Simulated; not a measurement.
# Ti (P6_3/mmc, 2 atoms in the cell): modes against biaxial strain in the (0001) plane, that of a and b

Wanted: the shifts of the zone-centre modes of Ti (P6_3/mmc, 2 atoms in the cell) with strain.

Program: an electronic-structure code. Level of theory: DFT LDA, scalar-relativistic, plane waves, PAW; PAW set soft_1. Results are calculated unless marked as measured.

**1. Starting point**

It takes space group P6_3/mmc (No. 194, hexagonal). Conventional cell: a = 2.950 Å, b = 2.950 Å, c = 4.680 Å, α = 90.00°, β = 90.00°, γ = 120.00°. Nearest to Ti lie 12 Ti at 2.89 to 2.95 Å.

**2. A rough relaxation first**

The start is far from rest, so a relaxation with loose tolerances brings it close first.

File input.yaml:

```yaml
crystal:
  lattice:
    - [2.95, 0.0, 0.0]
    - [-1.475, 2.5547749412, 0.0]
    - [0.0, 0.0, 4.68]
  atoms:
    - { symbol: Ti, position: [0.33333333, 0.66666667, 0.25] }
    - { symbol: Ti, position: [0.66666667, 0.33333333, 0.75] }
kpoints:
  mp_grid: { grid: [9, 9, 4] }
hamiltonian:
  xc: lda
  pseudopotentials: { kind: paw, paw: { folder: soft_1 }, xc_functional: pbe }
scf:
  occupations: { method: gaussian, width: 0.1 }
output:
  forces: true
  stress: true
  eigenvalues: true
relax:
  adjacent_minimum: "off"
  f_tol: 0.05
  max_steps: 80
  cell: { stress_tol: 0.5 }
```

Command:

```bash
$ dft run input.yaml --threads 4 --pin off --max-ram 10240MiB --backend cpu --events-out ev --progress --plain --runs-dir out
```

Numbers of over 12 decimals in the logs are rounded to 6 here.

Log:

```text
The last accepted step is kept in <dir> (removed where the run ends without a failure and the disk answers)
Engine: dft, x86_64-unknown-linux-gnu
Pseudopotentials: kind: paw
Pseudopotential: Ti, paw, valence charge 12, recommended cutoff 420 eV (normal), soft_1/Ti.paw
Functional definition: SPW92
  exchange = slater_x
  correlation = pw_c
Crystal: 2 atoms, lattice volume = 35.271 Å³
[...]
--- Relaxed structure (4 steps of the walk, 4 accepted, 1 SCFs on fresh bases) ---
  F+E_penalty+E_count = -4900.63275274 eV   max|allowed force component| = 1.573e-16 eV/Å   (the final SCF, on the basis selected at the relaxed cell)
  cell:  # Å, volume = 32.2114 Å³
    - [2.867730, 0, 0]
    - [-1.433865, 2.483527, -2.906742772005105e-18]
    - [0, -5.324757164985256e-18, 4.522749]
  atoms:
    - { symbol: Ti, position: [0.333333, 0.666667, 0.25] }
    - { symbol: Ti, position: [0.666667, 0.333333, 0.75] }
[key lines of the parts left out:]
SCF converged after 7 iterations
Free energy (F): -4900.632753 eV
Fermi energy:    14.153879 eV
P = ⅓ Tr σ = -0.0458 GPa (-0.458 kbar)
```

Wall time 6.7 s (4 threads of Intel Xeon at 2.50GHz (Skylake/Cascade Lake), shared host); peak memory 0.33 GiB.

The steps of the relaxation:

```tsv
step	energy less that of the first step (eV)	largest force component (eV/Å)	pressure (GPa)	volume (Å³)
1	0.0000	0.0000	-9.95	35.27
2	-0.0658	0.0000	7.52	30.52
3	-0.1028	0.0000	-0.81	32.40
4	-0.1034	0.0000	-0.06	32.21
5*	-0.1029	0.0000	-0.05	32.21
```

Relaxation steps marked * repeat the geometry before them on a plane-wave basis chosen anew for their cell, so energy and pressure can jump there.

The run keeps the 24 symmetry operations that it works with, so distortions that break them were not tested.

```tsv
conventional cell, symmetrised	before	after	change
a (Å)	2.950	2.868	-2.8 %
b (Å)	2.950	2.868	-2.8 %
c (Å)	4.680	4.523	-3.4 %
volume (Å³/atom)	17.64	16.11	-8.7 %
```

The relaxed structure:

```xyz
2
Lattice="2.8677 0.0000 0.0000 -1.4339 2.4835 0.0000 0.0000 0.0000 4.5227" Properties=species:S:1:pos:R:3 pbc="T T T"
Ti    0.0000    1.6557    1.1307
Ti    1.4339    0.8278    3.3921
```

This step gave:

```
pressure          : -0.04576 GPa
volume per atom   : 16.11 Å³
gap on the k-mesh : 0 eV
```

In this step the volume went from 17.64 to 16.11 Å³/atom.

**3. Bringing the structure to rest**

Harmonic phonons are second derivatives at a point where the forces vanish, and they are wanted at zero stress, so atoms and cell are relaxed first.

input.yaml, the sections that differ from step 2:

```yaml
crystal:
  lattice:
    - [2.8677301777, 0.0, 0.0]
    - [-1.4338650889, 2.4835271851, 0.0]
    - [0.0, 0.0, 4.5227493]
  atoms:
    - { symbol: Ti, position: [0.3333333333, 0.6666666667, 0.25] }
    - { symbol: Ti, position: [0.6666666667, 0.3333333333, 0.75] }
kpoints:
  mp_grid: { grid: [18, 18, 10] }
output:
  forces: true
  stress: true
  eigenvalues: true
  write_density: true
  write_potential: true
  elf: true
  volumetric_format: npy
relax:
  adjacent_minimum: "off"
  f_tol: 0.005
  max_steps: 80
  cell: { stress_tol: 0.05 }
# hamiltonian, scf: as in step 2
```

Log:

```text
[...]
Crystal: 2 atoms, lattice volume = 32.211 Å³
Basis set: ecut = 420 eV, 627 PW (Γ)
Bands: 16, of which v1, the nominal top of the filled ones, is band 12 counted from 1 (11 counted from 0)
Symmetry: 24 space group operations
[...]
k-points: 222 of 3240
[...]
SCF iter   1: F=—  HF=-4901.032771 eV  |F-HF|=—  |Δ(HF+E_count)|=         —  Δρ=6.11e-2  dr2=1.19e0  ethr=3.10e-3  ⟨swp⟩=3.6  Hψ=13788  notcnv=0
[...]
SCF iter   6: F=-4900.622045 eV  HF=-4900.622045 eV  |F-HF|=1.19e-8  |Δ(HF+E_count)|=   2.25e-7  Δρ=9.61e-6  dr2=1.55e-8  ethr=4.17e-10  ⟨swp⟩=8.1  Hψ=22577  notcnv=0
SCF 1 converged in 6 iterations: F = -4900.622045 eV  dr2 = 1.55e-8
[...]
relax step   1: F+E_penalty+E_count = -4900.62204465 eV  Δ(F+E_penalty+E_count) = +0.000e0 eV  max|allowed force component| = 5.551e-17 eV/Å  Δτ_max = 0.0000 Å  P = +0.009 GPa  Ω = 32.211 Å³  (6 SCF iters, dr2 threshold 1.00e-7 eV, accepted)
Crystal: 2 atoms, lattice volume = 32.205 Å³
Basis set: ecut = 420 eV, 615 PW (Γ)
[...]
SCF iter   6: F=-4900.622157 eV  HF=-4900.622157 eV  |F-HF|=9.09e-13  |Δ(HF+E_count)|=  9.09e-13  Δρ=2.84e-8  dr2=1.06e-13  ethr=1.00e-12  ⟨swp⟩=3.0  Hψ=13003  notcnv=0
SCF 2 converged in 6 iterations: F = -4900.622157 eV  dr2 = 1.06e-13
relax step   2: F+E_penalty+E_count = -4900.62215705 eV  Δ(F+E_penalty+E_count) = -1.124e-4 eV  max|allowed force component| = 2.683e-16 eV/Å  Δτ_max = 0.0000 Å  P = +0.027 GPa  Ω = 32.205 Å³  energy of the carried Pulay correction = +1.045e-6 eV  (6 SCF iters, dr2 threshold 2.00e-7 eV, accepted)
Crystal: 2 atoms, lattice volume = 32.223 Å³
[...]
SCF iter   6: F=-4900.622159 eV  HF=-4900.622159 eV  |F-HF|=9.09e-13  |Δ(HF+E_count)|=  1.82e-12  Δρ=8.31e-9  dr2=7.05e-15  ethr=1.00e-12  ⟨swp⟩=3.0  Hψ=11803  notcnv=0
SCF 3 converged in 6 iterations: F = -4900.622159 eV  dr2 = 7.05e-15
relax step   3: F+E_penalty+E_count = -4900.62215914 eV  Δ(F+E_penalty+E_count) = -2.088e-6 eV  max|allowed force component| = 3.701e-17 eV/Å  Δτ_max = 0.0000 Å  P = -0.046 GPa  Ω = 32.223 Å³  energy of the carried Pulay correction = -1.837e-6 eV  (6 SCF iters, accepted)
[...]
SCF iter   7: F=-4900.622159 eV  HF=-4900.622159 eV  |F-HF|=0.00e0  |Δ(HF+E_count)|=  9.09e-13  Δρ=4.77e-11  dr2=3.46e-19  ethr=1.00e-12  ⟨swp⟩=1.0  Hψ=7992  notcnv=0
SCF 4 converged in 7 iterations: F = -4900.622159 eV  dr2 = 3.46e-19
relax step   4: F+E_penalty+E_count = -4900.62215922 eV  Δ(F+E_penalty+E_count) = -8.612e-8 eV  max|allowed force component| = 3.701e-17 eV/Å  Δτ_max = 0.0000 Å  P = -0.045 GPa  Ω = 32.223 Å³  stress off target by 4.82e-2 GPa  SCF on the basis re-selected at this cell (its energy is not comparable with the rows above)  (7 SCF iters)
basis re-selected at this cell: Δ(F+E_penalty+E_count) = -8.612e-8 eV, ΔP = +0.000 GPa vs the last step (what re-selecting the basis moved, of the pressure what is left beyond the Pulay correction that the steps carried, after the strain that the cell walked since its last selection, with what the two solves' SCF thresholds leave and, on support functions, any second-order correction that the steps lacked; it is no m [...]
SCF converged after 7 iterations
Free energy (F): -4900.622159 eV
[...]
Internal energy: -4900.612441 eV  (E = F + TS)
E sigma→0 (E₀):  -4900.617300 eV
Entropy (-TS):   -0.009718 eV (-4.859 meV/atom)
Fermi energy:    14.187885 eV
[...]
--- Stress (GPa, compression-positive) ---
       -0.044069       0.000000       0.000000
       -0.000000      -0.044069       0.000000
        0.000000       0.000000      -0.048250
  P = ⅓ Tr σ = -0.0455 GPa (-0.455 kbar)
--- Band table (eV; the first three rows and the last of 222) ---
  k-point 0: bands = [... 8 lower, 7.9224, 11.3213, 14.9671, 14.9671, 15.1114, 15.2732, 15.5258, 15.5258]
  k-point 1: bands = [... 8 lower, 8.0132, 11.2956, 14.9188, 14.9188, 15.0599, 15.0990, 15.4730, 15.4730]
  k-point 2: bands = [... 8 lower, 8.2797, 11.1878, 14.7059, 14.8325, 14.8325, 14.9141, 15.3361, 15.3361]
  k-point 221: bands = [... 8 lower, 12.8491, 12.8491, 12.9843, 12.9843, 14.0326, 14.0326, 15.9633, 15.9633]
--- Relaxed structure (3 steps of the walk, 3 accepted, 1 SCFs on fresh bases) ---
[...]
cell:  # Å, volume = 32.2228 Å³
    - [2.864180, 2.8831620710944e-11, 0.0]
    - [-1.432090, 2.480452, 0.0]
    - [0.0, 0.0, 4.535569]
  atoms:
    - { symbol: Ti, position: [0.333333, 0.666667, 0.25] }
    - { symbol: Ti, position: [0.666667, 0.333333, 0.75] }
```

Elapsed: 19 s, on 4 threads; peak memory 0.45 GiB.

Relaxation path:

```tsv
step	energy less that of the first step (eV)	largest force component (eV/Å)	pressure (GPa)	volume (Å³)
1	0.0000	0.0000	0.01	32.21
2	-0.0001	0.0000	0.03	32.20
3	-0.0001	0.0000	-0.05	32.22
4*	-0.0001	0.0000	-0.05	32.22
```

Relaxation steps marked * repeat the geometry before them on a plane-wave basis chosen anew for their cell, so energy and pressure can jump there.

The run keeps the 24 symmetry operations that it works with, so distortions that break them were not tested.

```tsv
conventional cell, symmetrised	before	after	change
a (Å)	2.868	2.864	-0.1 %
b (Å)	2.868	2.864	-0.1 %
c (Å)	4.523	4.536	+0.3 %
volume (Å³/atom)	16.11	16.11	+0.0 %
```

Final coordinates:

```cif
data_structure
_symmetry_space_group_name_H-M 'P 1'
_symmetry_Int_Tables_number 1
_cell_length_a 2.8642
_cell_length_b 2.8642
_cell_length_c 4.5356
_cell_angle_alpha 90.000
_cell_angle_beta 90.000
_cell_angle_gamma 120.000
_cell_volume 32.22
loop_
_atom_site_label
_atom_site_type_symbol
_atom_site_fract_x
_atom_site_fract_y
_atom_site_fract_z
_atom_site_occupancy
Ti1 Ti 0.33333 0.66667 0.25000 1
Ti2 Ti 0.66667 0.33333 0.75000 1
```

Numbers from this step:

```
pressure : -0.04546 GPa
```

Valence density in the ac plane at fractional y = 0.333, with atoms of Ti within 0.2 Å of it. It is the smooth field of the valence electrons, not physical close to the nuclei.

Values in e/Å³, 22 rows by 15 columns, each cell a mean:
```
 0  0  0  0  0  0  0  0  0  1  1  1  0  0  0
 0  0  0  0  0  0  0  1  1  2  2  2  1  1  0
 0  0  0  0  0  0  1  1  3  4  5  4  3  1  1
 0  0  0  0  0  0  1  3  5  8  9  8  5  2  1
 0  0  0  0  0  0  1  4  7 11 12 11  7  4  1
 0  0  0  0  0  0  1  4  7 11 12 11  7  4  1
 0  0  0  0  0  0  1  3  5  8  9  8  5  3  1
 0  0  0  0  0  0  1  1  3  4  5  4  3  1  1
 0  0  0  0  0  0  0  1  1  2  2  2  1  1  0
 0  0  0  0  0  0  0  0  0  1  1  1  0  0  0
 0  0  0  0  0  0  0  0  0  0  0  0  0  0  0
 0  0  0  0  0  0  0  0  0  0  0  0  0  0  0
 0  0  0  0  0  0  0  0  0  0  0  0  0  0  0
 0  0  0  0  0  0  0  0  0  0  0  0  0  0  0
 0  1  1  1  1  0  0  0  0  0  0  0  0  0  0
 0  1  1  1  1  0  0  0  0  0  0  0  0  0  0
 0  1  1  1  1  0  0  0  0  0  0  0  0  0  0
 0  1  1  1  1  0  0  0  0  0  0  0  0  0  0
 0  0  0  0  0  0  0  0  0  0  0  0  0  0  0
 0  0  0  0  0  0  0  0  0  0  0  0  0  0  0
 0  0  0  0  0  0  0  0  0  0  0  0  0  0  0
 0  0  0  0  0  0  0  0  0  0  0  0  0  0  0
```
Columns run along a (2.9 Å), rows up along c (4.5 Å). Atoms in or near the plane, at fractional coordinates: Ti at (0.67, 0.75).

Electrostatic potential energy in the ac plane at fractional y = 0.333, with atoms of Ti within 0.2 Å of it. With pseudopotentials it is smooth inside the atoms' cores, unlike the true potential.

Ten even steps from '_' (-28 eV) to '@' (15 eV):
```
@@@@@@@@@@@@@@%%##******##%%@@
@@@@@@@@@@@@%%**==--::--==**%%
%%@@@@@@@@%%**--..______..--**
##@@@@@@@@##==..__________..==
**%%@@@@%%**--..__________..--
**%%@@@@%%**--..__________..--
##%%@@@@%%##--..__________..--
%%@@@@@@@@%%++::..______..::++
%%@@@@@@@@%%##==::......::==##
@@@@@@@@@@@@%%##++======++##%%
@@@@@@@@@@@@@@%%%%%%##%%%%%%@@
@@@@@@@@@@@@@@@@@@@@@@@@@@@@@@
@@@@@@@@@@@@@@@@@@@@@@@@@@@@@@
%%%%%%%%%%%%@@@@@@@@@@@@@@@@@@
%%##****##%%%%@@@@@@@@@@@@@@%%
##++++++++##%%@@@@@@@@@@@@@@%%
**++====++**%%@@@@@@@@@@@@@@%%
**++====++**%%@@@@@@@@@@@@@@%%
##**++++**##%%@@@@@@@@@@@@@@%%
%%########%%@@@@@@@@@@@@@@@@@@
@@%%%%%%%%@@@@@@@@@@@@@@@@@@@@
@@@@@@@@@@@@@@@@@@@@@@@@@@@@@@
@@@@@@@@@@@@@@@@@@%%%%%%@@@@@@
```
Columns run along a (2.9 Å; values clipped at the 3rd and 97th percentile), rows up along c (4.5 Å). Atoms in or near the plane, at fractional coordinates: Ti at (0.67, 0.75).

ELF in the ac plane at fractional y = 0.333, with atoms of Ti within 0.2 Å of it. It is the smooth field of the valence electrons, not physical close to the nuclei.

Ten even steps from '0' (0.11) to '9' (0.75):
```
245542000121000
035530013676310
013310148999841
002200379999973
001100599878995
101101599868995
002200489989984
013310269999962
024420026898620
135531001343100
244442100010001
222222222222222
100001245666542
000000136888631
001100026898620
012210025898520
124321015898510
023320025898510
011110025898520
000000036898630
000000146777641
211112234444432
233332211111112
```
Columns run along a (2.9 Å), rows up along c (4.5 Å). Atoms in or near the plane, at fractional coordinates: Ti at (0.67, 0.75).

In this step the volume went from 16.11 to 16.11 Å³/atom.

**4. Tight relaxation**

Phonons need small forces and stress, so the relaxation is finished with tight tolerances on 18×18×12 k points.

File input.yaml:

```yaml
crystal:
  lattice:
    - [2.8641797644, 0.0, 0.0]
    - [-1.4320898822, 2.4804524369, 0.0]
    - [0.0, 0.0, 4.535568761]
  atoms:
    - { symbol: Ti, position: [0.3333333333, 0.6666666667, 0.25] }
    - { symbol: Ti, position: [0.6666666667, 0.3333333333, 0.75] }
kpoints:
  mp_grid: { grid: [18, 18, 12] }
hamiltonian:
  xc: lda
  pseudopotentials: { kind: paw, paw: { folder: soft_1 }, xc_functional: pbe }
scf:
  occupations: { method: methfessel_paxton, width: 0.2 }
output:
  forces: true
  stress: true
  eigenvalues: true
relax:
  adjacent_minimum: "off"
  f_tol: 0.001
  max_steps: 60
  cell: { stress_tol: 0.01 }
```

Log:

```text
[...]
Crystal: 2 atoms, lattice volume = 32.223 Å³
Basis set: ecut = 420 eV, 615 PW (Γ)
Bands: 16, of which v1, the nominal top of the filled ones, is band 12 counted from 1 (11 counted from 0)
Symmetry: 24 space group operations
[...]
k-points: 259 of 3888
[...]
k-point 258: bands = [... 8 lower, 12.8604, 12.8604, 12.9952, 12.9952, 14.0463, 14.0463, 15.9776, 15.9776]
--- Relaxed structure (3 steps of the walk, 3 accepted, 1 SCFs on fresh bases) ---
[...]
cell:  # Å, volume = 32.1981 Å³
    - [2.863581, 0.0, 0]
    - [-1.431791, 2.479934, 0]
    - [0, 0.0, 4.533994]
  atoms:
    - { symbol: Ti, position: [0.333333, 0.666667, 0.25] }
    - { symbol: Ti, position: [0.666667, 0.333333, 0.750000] }
[key lines of the parts left out:]
SCF converged after 5 iterations
Free energy (F): -4900.615617 eV
Fermi energy:    14.207289 eV
P = ⅓ Tr σ = 0.0001 GPa (0.001 kbar)
```

Elapsed: 18 s, on 4 threads; peak memory 0.45 GiB.

Little changed from the start: no atom moved by 0.005 Å and no cell edge by 0.1 %.

Numbers from this step:

| Item | Value |
| --- | --- |
| pressure | 9.91e-5 GPa |
| volume per atom | 16.10 Å³ |

The forces vanish by symmetry and the pressure is 0.000 GPa, within the tolerances set. The cell now holds 16.10 Å³/atom.

**5. Modes at rest**

Phonons follow from the second derivative of the energy, found here by linear response.

The modes at rest are the reference of the series.

input.yaml, the sections that differ from step 4:

```yaml
crystal:
  lattice:
    - [2.8635810479, 0.0, 0.0]
    - [-1.431790524, 2.4799339333, 0.0]
    - [0.0, 0.0, 4.5339939756]
  atoms:
    - { symbol: Ti, position: [0.3333333333, 0.6666666667, 0.25] }
    - { symbol: Ti, position: [0.6666666667, 0.3333333333, 0.75] }
output:
  eigenvalues: true
phonons:
  method: dfpt
# kpoints, hamiltonian, scf: as in step 4
# relax: removed
```

Log:

```text
zone centre: on kpoints.mp_grid the ground state, and the responses unless they are solved on pairs of k-points, stand on 637 of the mesh's 3888 k-points, reduced under 4 symmetry operations, with k and −k counted as one. Each operation leaves every solved displacement unchanged or reverses it
[...]
Crystal: 2 atoms, lattice volume = 32.198 Å³
Basis set: ecut = 420 eV, 615 PW (Γ), exchange–correlation on 40×40×64 points (8 copies of the dense FFT grid, shifted against one another)
Bands: 16, of which v1, the nominal top of the filled ones, is band 12 counted from 1 (11 counted from 0)
Symmetry: 24 space group operations
k-points: 637 of 3888 (irreducible under 4 space group operations, time reversal used)
[...]
SCF iter   1: F=—  HF=-4901.027457 eV  |F-HF|=—  |Δ(HF+E_count)|=         —  Δρ=6.12e-2  dr2=1.19e0  ethr=3.10e-3  ⟨swp⟩=4.4  Hψ=90035  notcnv=0
automatic band count: the SCF goes on with 20 bands, as 16 were too few: they end inside the smearing window of the response
[...]
SCF iter   2: F=—  HF=-4900.749182 eV  |F-HF|=—  |Δ(HF+E_count)|=   2.78e-1  S|Δr|=    0.00e0  Δρ=3.45e-2  dr2=4.00e-1  ethr=3.10e-3  ⟨swp⟩=2.0  Hψ=21441  notcnv=0  defer=893
[...]
SCF iter   8: F=-4900.615617 eV  HF=-4900.615617 eV  |F-HF|=0.00e0  |Δ(HF+E_count)|=  8.28e-11  S|Δr|=    0.00e0  Δρ=2.36e-8  dr2=6.42e-14  ethr=1.00e-12  ⟨swp⟩=8.8  Hψ=50232  notcnv=0
SCF 1 converged in 8 iterations: F = -4900.615617 eV  dr2 = 6.42e-14
[...]
DFPT response loops at Γ: preconditioner auto → Kerker (q_TF=auto, 2.598 Å⁻¹) (partly filled bands, converged f_vac=0.000); β = 1.00, the filter's whole step (`scf.mixing.beta` (0.50) is not read by the response loops under this deck's `scf.mixing.preconditioner`; to damp them name `kerker` or `kerker_dos`, under which they read `scf.mixing.beta`, and type it under 1.00, their step now; both keys bind the ground state too); Broyden in place of MSR1
SCF converged after 8 iterations
[...]
Free energy (F): -4900.615617 eV
[...]
Internal energy: -4900.619309 eV  (E = F + TS)
E sigma→0 (E₀):  -4900.616540 eV
Entropy (-TS):   0.003692 eV (1.846 meV/atom)
Fermi energy:    14.207289 eV
[...]
--- Band table (eV; the first three rows and the last of 637) ---
  k-point 0: bands = [... 8 lower, 7.9338, 11.3320, 14.9805, 14.9805, 15.1248, 15.2893, 15.5401, 15.5401, ... 4 higher]
  k-point 1: bands = [... 8 lower, 7.9970, 11.3148, 14.9453, 14.9453, 15.0888, 15.1654, 15.5030, 15.5030, ... 4 higher]
  k-point 2: bands = [... 8 lower, 8.1838, 11.2483, 14.8607, 14.8731, 14.8731, 14.9850, 15.4024, 15.4024, ... 4 higher]
  k-point 636: bands = [... 8 lower, 12.0796, 12.0796, 13.6017, 13.6017, 14.1166, 14.1166, 15.8506, 15.8506, ... 4 higher]
--- Phonons (Γ-DFPT): 2 representative perturbations + reference, on 637 of 3888 k-points (Σ response iterations 6) ---
  k mesh reduced under 4 symmetry operations, with k and −k counted as one. Each operation leaves every solved displacement unchanged or reverses it
  ASR residual: 9.168e-6 → 0.000e0 eV/Å²; symmetrization residual: 4.185e-10 eV/Å²
  ASR residual per site (eV/Å²): 9.17e-6 9.17e-6
  Γ frequencies (cm⁻¹): 0.00 0.00 0.00 114.11 114.11 202.79
  non-analytic LO–TO correction: not included (Born effective charges unavailable; polar crystals: no LO–TO splitting at Γ)
```

Wall time 61 s (4 threads); peak memory 1.4 GiB.

Numbers from this step:

| Quantity | Value |
| --- | --- |
| sum-rule residual before enforcement | 9.17e-6 eV/Å² |
| point group | 6/mmm |
| highest optical mode at the zone centre (no LO-TO term) | 202.8 cm⁻¹ |
| lowest optical zone-centre mode | 114.1 cm⁻¹ |

Patterns of degenerate modes are one choice out of their space. Modes at Γ:

```tsv
mode	frequency (cm⁻¹)	symmetry
1	0.0	acoustic
2	0.0	acoustic
3	0.0	acoustic
4	114.1	E2g
5	114.1	E2g
6	202.8	B1g
```

Displacements in mode 4 (114.1 cm⁻¹), the largest set to 1:
```
Ti1  0.00  1.00  0.00
Ti2  0.00 -1.00  0.00
```

Displacements in mode 6 (202.8 cm⁻¹), the largest set to 1:
```
Ti1  0.00  0.00  1.00
Ti2  0.00  0.00 -1.00
```

Before it was imposed, the acoustic sum rule was missed by 9.2e-6 eV/Å². Small misses are needed for a sound result but don't prove that mesh and cutoff are converged. The lowest optical mode is real, 114 cm⁻¹.

[end of part 1 of 2]

[Logs are printed without paths, hosts, clocks, repeated set-up lines and the standing remarks that a program may print on its own settings, such as how far it seeks lower states.]

[Hosts, paths, dates, database ids (printed as entryN), source tags and the programs' standing remarks are cut or masked in the printed files.]
